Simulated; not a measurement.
System: 1T-SnSe2 5 layers, AA.

The cell holds 15 atoms: 10 Se and 5 Sn. Cell: a = 3.837 Å, b = 3.837 Å, c = 45.207 Å, α = 90.0°, β = 90.0°, γ = 120.0°. Regions: layer 1: 1T-SnSe2, 3 atoms (2 Se and 1 Sn); layer 2: 1T-SnSe2, 3 atoms (2 Se and 1 Sn); layer 3: 1T-SnSe2, 3 atoms (2 Se and 1 Sn); layer 4: 1T-SnSe2, 3 atoms (2 Se and 1 Sn); layer 5: 1T-SnSe2, 3 atoms (2 Se and 1 Sn). Vacuum lies along c.

```xyz
15
Lattice="3.8374 0.0000 0.0000 -1.9187 3.3233 0.0000 0.0000 0.0000 45.2068" Properties=species:S:1:pos:R:3
Se    1.9187    1.1078    9.0000
Sn    0.0000    0.0000   10.5952
Se    0.0000    2.2155   12.1915
Se    1.9187    1.1078   14.9978
Sn    0.0000    0.0000   16.5924
Se    0.0000    2.2155   18.1869
Se    1.9187    1.1078   21.0088
Sn    0.0000    0.0000   22.6034
Se    0.0000    2.2155   24.1979
Se    1.9187    1.1078   27.0199
Sn    0.0000    0.0000   28.6143
Se    0.0000    2.2155   30.2089
Se    1.9187    1.1078   33.0153
Sn    0.0000    0.0000   34.6115
Se    0.0000    2.2155   36.2068
```

Computed with an electronic-structure code: plane-wave DFT, PBE-D3(BJ), built-in PAW. Settings: cutoff 420 eV, 12×12×1 k-mesh, Fermi-Dirac occupations, smearing width 0.02585 eV, 5 layers, stack 5-layer 1T-SnSe2 (AA), PAW set soft 2. Semilocal functionals give gaps that are too small, and excitons are not included. Spin-orbit coupling is left out, which matters for the bands of elements this heavy.

**Question.** What does the calculation give for the electronic bands?

The 230 valence electrons fill 115 bands exactly, which allows a gap. The path shows an indirect gap of 0.51 eV (valence top between K and Γ, conduction bottom between Γ and M). The least direct gap is 0.83 eV.

The electronic bands at the labelled points (eV, zero at the Fermi level of the run, which the smearing sets inside the gap):

| point | band 112 | band 113 | band 114 | band 115 | band 116 | band 117 | band 118 | band 119 |
| --- | --- | --- | --- | --- | --- | --- | --- | --- |
| Γ | -0.51 | -0.51 | -0.49 | -0.49 | 0.65 | 1.02 | 1.45 | 1.82 |
| halfway | -0.60 | -0.48 | -0.46 | -0.41 | 0.93 | 1.12 | 1.36 | 1.58 |
| M | -1.00 | -0.84 | -0.69 | -0.60 | 0.26 | 0.35 | 0.36 | 0.61 |
| halfway | -1.03 | -1.02 | -0.79 | -0.72 | 0.95 | 1.05 | 1.13 | 1.18 |
| K | -0.96 | -0.96 | -0.70 | -0.70 | 0.66 | 0.92 | 1.28 | 1.64 |
| halfway | -0.80 | -0.57 | -0.49 | -0.47 | 1.60 | 1.62 | 1.64 | 1.68 |
| Γ | -0.51 | -0.51 | -0.49 | -0.49 | 0.65 | 1.02 | 1.45 | 1.82 |

Measured cost of this study's runs, whether or not they are used above (PBE-D3(BJ), SnSe2, 15 atoms, k-mesh 12×12×1, cutoff 420 eV), all on 4 threads of Arm Neoverse V1, shared host:

| run | runs | wall time |
| --- | --- | --- |
| cell relaxation | 1 | 21 min |
| SCF, bands and DOS | 1 | 3 min |
| SCF and bands | 4 | 3.2 to 3.5 min each |

[Logs are printed without paths, hosts, clocks, repeated set-up lines and the standing remarks that a program may print on its own settings, such as how far it seeks lower states.]

[Hosts, paths, dates, database ids (printed as entryN), source tags and the programs' standing remarks are cut or masked in the printed files.]

[Maps of the electrostatic potential energy from the program leave out the sawtooth potential of an applied field or a dipole correction, so their vacuum need not be flat; planar profiles and work functions include it.]
